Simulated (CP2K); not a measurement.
Two runs for the C K edge of 2-cyanopyrrole. Run A: CP2K XAS_TDP, all-electron GAPW, PBEh(45%), aug-cc-pVDZ, TDA, no relativity. Run B has a fault in its input.

First lines with a strength over 0.0015. A:

```csv
atom,energy (eV),states,"strength, one atom"
C2 (bonded to C and N),282.30,2,0.0930
,286.39,1,0.0191
,287.33,1,0.0054
,287.35,1,0.0052
,288.07,1,0.0015
C3 (bonded to 2 C and N),283.01,1,0.0350
,285.23,1,0.0080
,286.02,1,0.0028
,287.02,1,0.0188
,287.06,1,0.0023
C4 (bonded to 2 C and H),281.63,1,0.0482
,284.59,1,0.0055
,284.65,1,0.0082
,285.13,1,0.0033
,285.42,1,0.0063
C5 (bonded to 2 C and H),282.34,1,0.0497
,283.19,1,0.0043
,284.27,1,0.0083
,284.98,1,0.0030
,285.53,1,0.0026
"C6 (bonded to C, N and H)",282.37,1,0.0521
,285.05,1,0.0121
,285.62,1,0.0041
,285.99,1,0.0042
,286.82,1,0.0035
```

B:

```csv
atom,energy (eV),states,"strength, one atom"
C2 (bonded to C and N),278.43,1,0.0522
,278.59,1,0.0389
,282.70,1,0.0160
,283.48,1,0.0026
,283.58,1,0.0115
C3 (bonded to 2 C and N),281.55,1,0.0347
,283.65,1,0.0091
,284.48,1,0.0033
,285.52,1,0.0026
,285.60,1,0.0163
C4 (bonded to 2 C and H),275.99,1,0.0480
,278.70,1,0.0059
,278.92,1,0.0067
,279.30,1,0.0032
,279.58,1,0.0057
C5 (bonded to 2 C and H),285.02,1,0.0494
,286.07,1,0.0040
,286.94,1,0.0092
,287.66,1,0.0031
,288.23,1,0.0025
"C6 (bonded to C, N and H)",283.61,1,0.0519
,286.21,1,0.0107
,286.81,1,0.0039
,287.09,1,0.0043
,287.93,2,0.0061
```

**Question.** What went wrong in run B?

The plane-wave cutoff is far too low (cutoff (Ry) to 60). Against PBEh(45%) in aug-cc-pVDZ, the leading lines move by -3.87 eV (C2, to 278.43), -1.46 eV (C3, to 281.55), -5.64 eV (C4, to 275.99), +2.68 eV (C5, to 285.02) and +1.24 eV (C6, to 283.61); the strength of C2's goes from 0.0930 to 0.0522. The next line of C2 over the strength cut lies 0.16 eV higher, against 4.09. Another fault could leave a like mark.

Wall times of the underlying runs (CP2K, PBEh(45%), all-electron, C5H4N2, 11 atoms, basis aug-cc-pVDZ), all on 2 threads of Arm Neoverse V1, shared host:

| run | wall time |
| --- | --- |
| core-level spectrum | 2.1 min |
| core-level spectrum (altered settings) | 72 s |

[Banner, clock and machine lines of the logs are left out without a mark of their own.]

[Logs are printed without paths, hosts, clocks, repeated set-up lines and the standing remarks that a program may print on its own settings, such as how far it seeks lower states.]

[Hosts, paths, dates, database ids (printed as entryN), source tags and the programs' standing remarks are cut or masked in the printed files.]
